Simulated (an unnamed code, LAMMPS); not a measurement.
# How settings change the result for liquid Al48Cu52 (at. %) at 1200 K (61 atoms), part 2 of 2

One fixed geometry of liquid Al48Cu52 (at. %) at 1200 K (61 atoms) is solved on a ladder of settings. A setting counts as converged where the r.m.s. difference of forces stays under 1 % of the r.m.s. force.

unnamed code; Kohn-Sham DFT, PBE, PAW (set soft_2), plane waves.

The cell: 29 Al and 32 Cu. The starting topology of bonds comes from the classical model.

So far. Step 4 (Γ point alone): Forces differ from the reference by 148 meV/Å r.m.s., 21 % of their size, far over a tolerance of 1 %; the energy by +98 meV/atom and the pressure by +0.058 GPa. The setting is coarser than the default on purpose.

### 5. Support functions low

With localised support functions most steps grow linearly with size, though the diagonalisation grows faster unless the density matrix is cut; this run measures error and cost at this size. The level low gives here a grid of 48×48×48 points and a radius of 3.81 Å.

This step: Kohn-Sham DFT, PBE, PAW (set soft_2), localised support functions (low) (unnamed code).

input.yaml

```yaml
crystal:
  lattice:
    - [9.83588, 0.0, 0.0]
    - [0.0, 9.83588, 0.0]
    - [0.0, 0.0, 9.83588]
  atoms:
    [... the 61 atom lines of step 3 ...]
kpoints:
  mp_grid: { grid: [2, 2, 2] }
hamiltonian:
  xc: pbe
scf:
  occupations: { method: methfessel_paxton, width: 0.15 }
  eigensolver: { kind: { support_functions: { accuracy: low } } }
  max_iter: 150
output:
  forces: true
  stress: true
```

The run is started by

```sh
dft run input.yaml --threads 4 --pin off --max-ram 8192MiB --backend cpu --events-out ev --progress --plain --runs-dir out
```

Numbers of over 12 decimals in the logs are rounded to 6 here.

What it wrote:

```text
Warning: scf.eigensolver.kind.support_functions: disabling space-group detection — the functions' gradient is summed over unrotated k-points, so no spatial operation reduces the k-mesh or symmetrises the density; time reversal is kept, so that k and −k are solved as one point where they differ and the mesh holds both, and exact exchange and, on two spinor components, a DFT+U term hold to it where the run has them: [...]
settings of this run that can trade accuracy for cost: scf.eigensolver.kind.support_functions; scf.eigensolver.kind.support_functions.accuracy: low [...]
[...]
Crystal: 61 atoms, lattice volume = 951.568 Å³
Basis set: ecut = 420 eV, 18805 PW (Γ), exchange–correlation on 144×144×144 points (8 copies of the dense FFT grid, shifted against one another)
Bands: 417, of which v1, the nominal top of the filled ones, is band 348 counted from 1 (347 counted from 0)
Symmetry: 1 space group operations
k-points: 8
[...]
Eigensolver: Support functions (low, 48×48×48 points, laid for a spacing of at most 0.228497 Å, radius 3.807904 Å, 1 species' potentials softened for the grid, 2 wholly corrected for its errors in the mean over positions, 2 with the egg-box correction, energy correction by stochastic trace)
[...]
SCF iter   1: F=—  HF=-227621.238089 eV  |F-HF|=—  |Δ(HF+E_count)|=         —  Δρ=2.63e-1  dr2=5.95e2  ethr=1.00e-1
[...]
SCF iter  13: F=—  HF=-227584.968267 eV  |F-HF|=—  |Δ(HF+E_count)|=   3.08e-3  S|Δr|=    0.00e0  Δρ=1.08e-4  dr2=6.78e-5  ethr=3.07e-8  κ⁻¹=1.0e-6(r=7)
SCF iter  14: F=-227584.970893 eV  HF=-227584.970898 eV  |F-HF|=5.79e-6  |Δ(HF+E_count)|=   2.63e-3  S|Δr|=    0.00e0  Δρ=3.14e-5  dr2=6.16e-6  ethr=9.76e-9
SCF 1 converged in 14 iterations: F = -227585.016658 eV  dr2 = 6.16e-6
[...]
SCF converged after 14 iterations
[...]
Free energy (F): -227585.016658 eV
[...]
Internal energy: -227585.017918 eV  (E = F + TS)
E sigma→0 (E₀):  -227585.016973 eV
Entropy (-TS):   0.001260 eV (0.021 meV/atom)
Fermi energy:    10.483937 eV
[...]
Σ components = -227585.016658   (vs F -227585.016658, Δ=0.00e0)
--- Forces (eV/Å), atoms counted from 1 ---
  atom   1  Al    -1.58267779     0.99059932    -0.34315919
  atom   2  Al    -0.09976777    -0.44523914     0.07763026
  atom   3  Al    -0.32833060     0.30769029     0.13711614
  atom   4  Al     0.94161716    -0.03534587     0.15256430
[...]
atom  61  Cu    -0.20629518     0.31626051     0.04358385
  max |Σ_I F_I| component: 9.48e-3 eV/Å
--- Stress (GPa, compression-positive) ---
       -2.516348      -1.025221      -0.147093
       -1.025221      -2.529012       0.386161
       -0.147093       0.386163      -1.803774
  P = ⅓ Tr σ = -2.2830 GPa (-22.830 kbar)
--- Band table (eV; the first three rows and the last of 8) ---
[...]
guard bands above this table: 57 of the run's 417 bands (output.publish_guard_bands: true publishes all)
[...]
```

Wall time 83 s (4 threads of Intel Xeon 6975P-C (Granite Rapids), shared host); peak memory 2.4 GiB.

The program notes that the band table was not solved further than the SCF left it and it switched symmetry off.

Keys that differ from the reference: support_functions.accuracy = "low" and scf.max_iter = 150.

Forces differ from the reference by 0.95 meV/Å r.m.s., 0.14 % of their size, well within a tolerance of 1 %; the energy by -2.0 meV/atom.

### 6. Functional revPBE

This functional strengthens the gradient correction of exchange, which tends to weaken binding against PBE.

This step: Kohn-Sham DFT, revPBE, PAW (set soft_2), plane waves (unnamed code).

input.yaml, the sections that differ from step 5:

```yaml
hamiltonian:
  xc: revpbe
scf:
  occupations: { method: methfessel_paxton, width: 0.15 }
output:
  forces: true
  stress: true
  populations: true
  dos:
    method: { smearing: { sigma: 0.15 } }
    de: 0.1
    projected: { site_lists: { Al: [Al], Cu: [Cu] } }
  eigenvalues: true
# crystal, kpoints: as in step 5
```

What it wrote:

```text
[...]
Crystal: 61 atoms, lattice volume = 951.568 Å³
Basis set: ecut = 420 eV, 18805 PW (Γ), exchange–correlation on 144×144×144 points (8 copies of the dense FFT grid, shifted against one another)
Bands: 417, of which v1, the nominal top of the filled ones, is band 348 counted from 1 (347 counted from 0)
Symmetry: 1 space group operations
[...]
k-points: 8
[...]
SCF iter   1: F=—  HF=-227765.228259 eV  |F-HF|=—  |Δ(HF+E_count)|=         —  Δρ=6.56e-3  dr2=4.19e-1  ethr=1.77e-3  ⟨swp⟩=5.8  Hψ=12726  notcnv=0  defer=54
[...]
SCF iter  10: F=—  HF=-227765.175269 eV  |F-HF|=—  |Δ(HF+E_count)|=   1.54e-9  S|Δr|=    0.00e0  Δρ=2.81e-6  dr2=1.58e-7  ethr=1.49e-10  ⟨swp⟩=2.0  Hψ=5725  notcnv=0  defer=54
SCF iter  11: F=-227765.175268 eV  HF=-227765.175269 eV  |F-HF|=5.43e-8  |Δ(HF+E_count)|=   1.14e-9  S|Δr|=    0.00e0  Δρ=2.40e-6  dr2=5.01e-8  ethr=1.44e-11  ⟨swp⟩=8.8  Hψ=13552  notcnv=0
SCF 1 converged in 11 iterations: F = -227765.175268 eV  dr2 = 5.01e-8
[...]
SCF converged after 11 iterations
[...]
Free energy (F): -227765.175268 eV
[...]
Internal energy: -227765.175327 eV  (E = F + TS)
E sigma→0 (E₀):  -227765.175283 eV
Entropy (-TS):   0.000058 eV (0.001 meV/atom)
Fermi energy:    10.579065 eV
[...]
Σ components = -227765.175268   (vs F -227765.175268, Δ=0.00e0)
--- Forces (eV/Å), atoms counted from 1 ---
  atom   1  Al    -1.62652409     0.99957198    -0.37954888
  atom   2  Al    -0.09225023    -0.49149115     0.05031798
  atom   3  Al    -0.30347720     0.33757121     0.14045788
  atom   4  Al     1.01610782    -0.07860708     0.14210353
[...]
atom  61  Cu    -0.20129365     0.34738321     0.04570939
  max |Σ_I F_I| component: 2.03e-5 eV/Å
--- Stress (GPa, compression-positive) ---
       -0.658935      -1.017673      -0.150078
       -1.017673      -0.714083       0.393211
       -0.150078       0.393211       0.020854
  P = ⅓ Tr σ = -0.4507 GPa (-4.507 kbar)
--- Band table (eV; the first three rows and the last of 8) ---
[...]
--- Löwdin populations: 61 sites ---
  site symbol       q [e]
     0     Al      3.2360
     1     Al      3.4065
     2     Al      3.3454
[...]
60     Cu     18.4945
  spilling = 0.006578 (of n_electrons = 695.000000)
```

Elapsed: 64 s, on 4 threads; peak memory 7.1 GiB; 4.1 min of CPU time.

Forces differ from the reference by 34 meV/Å r.m.s., 4.9 % of their size; the pressure by +1.8 GPa.

### 7. All settings compared

Differences are against the plane-wave reference (Kohn-Sham DFT, PBE, PAW (set soft_2), plane waves), whose r.m.s. force component is 0.700 eV/Å. Energies are set beside the reference only for runs with its functional, potentials and electron count. Times are for 4 threads of Intel Xeon 6975P-C (Granite Rapids), shared host. The reference's time includes Bader charges, the DOS and grids, which some other runs skip.

```csv
run,"Δ force, r.m.s. (meV/Å)",share of r.m.s. force (%),Δ energy (meV/atom),Δ pressure (GPa),cycles,time,host memory (GiB)
reference,-,-,-,-,11,3.8 min,7.1
Γ point alone,148,21.2,98.3,0.0584,11,7.6 s,1.6
support functions low,0.951,0.136,-1.97,0.0119,14,83 s,2.4
functional revPBE,34.4,4.92,-,1.84,11,64 s,7.1
```

### 8. The reference in detail

With the settings judged, the reference run is read for its physics.

Length of the force by element:

```csv
element,coordination,atoms,mean length of the force (eV/Å),spread,least,most
Al,all,29,1.14,0.696,0.353,3.46
Cu,all,32,0.993,0.457,0.141,1.89
```

Bader charges by element:

```csv
element,coordination,atoms,mean Bader charge (e),spread,least,most
Al,all,29,0.685,0.267,0.0094,1.15
Cu,all,32,-0.599,0.257,-1.32,-0.275
```

States in the cell by windows of 1 eV, zero at the Fermi level; the larger projections on atomic orbitals stand beside the total:

```csv
from (eV),to (eV),total,Cu d,Al p,Al s,Cu s
-18,-11,0.0,0.0,0.0,0.0,0.0
-11,-10,0.3,0.0,0.0,0.2,0.1
-10,-9,5.0,0.0,1.1,2.1,1.7
-9,-8,8.9,0.2,3.0,3.5,2.1
-8,-7,9.7,0.4,3.8,3.3,2.1
-7,-6,16.0,1.8,6.6,4.7,2.8
-6,-5,20.5,6.2,7.1,4.0,2.9
-5,-4,66.8,50.5,9.5,2.7,3.7
-4,-3,147.8,133.6,9.4,1.6,2.3
-3,-2,114.6,102.4,7.7,2.1,1.7
-2,-1,29.5,12.8,10.2,3.0,2.4
-1,0,19.9,4.1,8.6,3.3,2.7
0,1,24.4,2.6,11.3,4.3,3.6
1,2,23.9,1.6,10.7,4.1,3.8
2,3,21.2,1.0,9.0,3.2,3.8
3,4,26.0,0.8,11.2,3.1,4.0
```

The stored curve holds about 439 of the 695 electrons; the rest, give or take the few that broadening carries across the Fermi level, lie in deeper levels below its range.

The levels nearest the highest filled one (over half full), pooled over k-points and spins:

```csv
level less the highest filled one (eV),occupation
-0.0483,1.60
-0.0238,1.37
-0.0211,1.34
-0.0111,1.23
-0.0075,1.19
0,1.11
0.0267,0.811
0.056,0.505
0.0584,0.482
0.0803,0.294
0.0903,0.221
0.0969,0.178
```

Valence density in the bc plane at fractional x = 0.599, with atoms of Al and Cu within 0.2 Å of it. It is the smooth field of the valence electrons, not physical close to the nuclei.

Ten steps, logarithmic in the rise over the least value, from '_' (0 e/Å³) to '@' (42 e/Å³), each cell a mean:
```
____________________....____________......______________
______________________________________....______________
________________________________________________________
________________________________________________________
________________________________________________________
____________________________________________......______
__________________________________________..==**++::____
__________________________________________--##@@%%==..__
__________..--::..________________________::**%%##--..__
________..++####==..______________________..::----..____
________::**@@@@++..__________________________..________
________..==****--..____________________________________
__________........______________________________________
________________......__________________________________
______________..--++++--..______________________________
______________..++%%%%++::______________________________
______________..==%%%%++..______________________________
______________..::----::________________________________
::____..::==--::..________________________________..----
++::..::++%%%%==..______________________________..==##%%
**::..::**@@@@++..______________________________..++@@@@
==..__..==****--..______________________________..--**##
..______........__......__________________________..::::
__________________......________________________________
```
Columns run along b (9.8 Å), rows up along c (9.8 Å). Atoms in or near the plane, at fractional coordinates: Al at (0.82, 0.41), Al at (0.72, 0.07), Al at (0.63, 0.86), Cu at (0.84, 0.67), Cu at (0.35, 0.33), Cu at (0.96, 0.14), Cu at (0.20, 0.15), Cu at (0.23, 0.56).

Electrostatic potential energy in the bc plane at fractional x = 0.599, with atoms of Al and Cu within 0.2 Å of it. With pseudopotentials it is smooth inside the atoms' cores, unlike the true potential.

Ten even steps from '0' (-41 eV) to '9' (13 eV), each cell a mean:
```
9999999998889999987778899999
9999999999999998766689999889
9988899999999997677679999889
9766689998778887688679999999
8666678986666788666689999999
9766679976776789877899878999
9877789986666799999997312699
9999999987777889999995000389
9999975689998877899996100489
9999720048999877789998645899
9999610028999877899999989999
9999831158999988999998778999
9999987789999999999986666799
9999999988899999999976886689
9999999852258999889976776789
9999999720027998778987666899
9999999830037998778999888999
9999999875579999889999999999
7999645789999999999999999755
2797200389999999999888998300
1686100279999999997666787200
3898412589999999986787688411
8999877898889999986787689877
9999999998789999987666789999
```
Columns run along b (9.8 Å; values clipped at the 3rd and 97th percentile), rows up along c (9.8 Å). Atoms in or near the plane, at fractional coordinates: Al at (0.82, 0.41), Al at (0.72, 0.07), Al at (0.63, 0.86), Cu at (0.84, 0.67), Cu at (0.35, 0.33), Cu at (0.96, 0.14), Cu at (0.20, 0.15), Cu at (0.23, 0.56).

Mean Bader charges: Al +0.69, Cu -0.60 e. Within 0.4 eV of the Fermi level the largest share is Al p (52 % of the projected weight).

### 9. Structure statistics

These statistics describe the geometry on which the runs were made.

Density 4.91 g/cm³, 15.60 Å³ an atom.

Pair distribution functions g(r), in bins of 0.2 Å:

```csv
r (Å),total,Cu-Cu,Cu-Al,Al-Al
2.10,0.04,0.16,0.00,0.00
2.30,0.97,1.78,0.88,0.17
2.50,1.70,1.80,1.96,1.01
2.70,2.62,2.25,3.02,2.21
2.90,1.84,1.68,1.75,2.23
3.10,1.34,0.72,1.52,1.69
3.30,0.81,0.41,1.13,0.60
3.50,0.58,0.19,0.79,0.58
3.70,0.49,0.58,0.39,0.60
3.90,0.55,0.77,0.49,0.42
4.10,0.72,1.01,0.70,0.43
4.30,0.89,1.00,0.79,0.96
4.50,0.96,1.21,0.84,0.94
4.70,1.27,1.04,1.29,1.51
```

Bonds by pair of elements; cutoffs follow the first minimum of g(r), held within bounds set by covalent radii, and pairs that aren't listed don't count as bonded:

```csv
pair A-B,cutoff (Å),bonds,mean length (Å),spread (Å),shortest (Å),B about A,A about B
Cu-Cu,3.32,83,2.70,0.269,2.20,5.19,5.19
Cu-Al,3.43,198,2.85,0.293,2.29,6.19,6.83
Al-Al,3.43,72,2.89,0.234,2.26,4.97,4.97
```

The cutoff for Cu-Al falls short of the minimum of g(r), so counts run low and odd coordinations can be artefacts.

How many atoms have how many bonded neighbours:

```csv
element,mean,8,9,10,11,12,13,14
Al,11.8,1,2,1,7,7,9,2
Cu,11.4,0,2,4,9,14,3,0
```

Bond length by coordination (bonds to H left out):

```csv
element,coordination,atoms,mean bond length (Å)
Al,8,1,2.71
Al,9,2,2.71
Al,10,1,2.80
Al,11,7,2.86
Al,12,7,2.87
Al,13,9,2.89
Al,14,2,2.94
Cu,9,2,2.74
Cu,10,4,2.71
Cu,11,9,2.76
Cu,12,14,2.81
Cu,13,3,2.81
```

The surroundings of Al10, which bears the longest force, nearest first, numbered as they follow in the input and with coordinates relative to it.

```csv
atom,x,y,z,distance (Å),bonds,Fx,Fy,Fz (eV/Å)
Al10,0.00,0.00,0.00,0.00,9,-0.10,0.17,3.45
Al20,-0.02,-0.89,-2.08,2.26,13,-0.43,-0.85,-2.30
Cu51,-0.12,2.31,0.70,2.42,12,-0.18,-0.06,0.64
Cu40,1.65,1.04,-1.56,2.50,13,-0.93,1.06,0.24
Cu60,2.23,-1.17,-0.59,2.58,12,-0.29,-0.33,0.62
Cu36,2.16,1.06,1.01,2.61,12,-0.08,-0.28,0.22
Al12,-1.12,1.82,-1.52,2.62,13,0.18,-0.03,-1.14
Al8,0.87,-1.23,2.45,2.88,12,-1.01,-0.17,-1.60
Al15,-2.91,-0.06,-0.17,2.91,13,0.42,-0.58,0.16
Al23,-1.58,-2.62,-0.08,3.07,12,0.30,-0.56,0.04
Al1,0.01,0.93,3.38,3.51,11,-1.58,0.99,-0.34
Cu30,-2.60,1.52,1.81,3.51,9,0.75,-0.31,-0.02
Al19,-2.34,-1.54,2.31,3.63,13,0.36,-0.21,0.43
Cu56,0.85,-3.49,-0.60,3.64,12,0.69,0.59,-0.60
```

The column of bonds counts only the pairs Cu-Cu within 3.32 Å, Cu-Al within 3.43 Å, Al-Al within 3.43 Å; other neighbours, such as metal atoms beside each other in a compound, aren't counted, and periodic images can show an atom twice.

### 10. Outcome

| Property | Result |
| --- | --- |
| free energy per atom | -3730.8999 eV/atom |
| pressure | -2.295 GPa |
| r.m.s. force component | 0.7001 eV/Å |
| wall time of the 4 DFT runs | 6.4 min |

No finished run tests a higher cutoff or a denser k-mesh on its own, so convergence there is open, and in a cell without a clear gap sampling can be the largest error. Of the numerical variants, support functions low (0.14 %) stays within 1 % of the reference; Γ point alone (21 %) lies over 1 %. The change to functional revPBE moves the forces by 34 meV/Å r.m.s. (4.9 %). Differences between support functions and plane waves include what basis error the plane-wave run still has.

17 levels are partly filled, by over 2 % (on the run's k-points), as in a metal.

**Limits.** The force components of 0.70 eV/Å r.m.s. come partly from thermal motion and partly from the difference between the classical potential and DFT. The pressure of -2.3 GPa is that of one thermal frame, in which the classical model's bond lengths enter as well as the volume, without the kinetic term.

[Logs are printed without paths, hosts, clocks, repeated set-up lines and the standing remarks that a program may print on its own settings, such as how far it seeks lower states.]

[Hosts, paths, dates, database ids (printed as entryN), source tags and the programs' standing remarks are cut or masked in the printed files.]
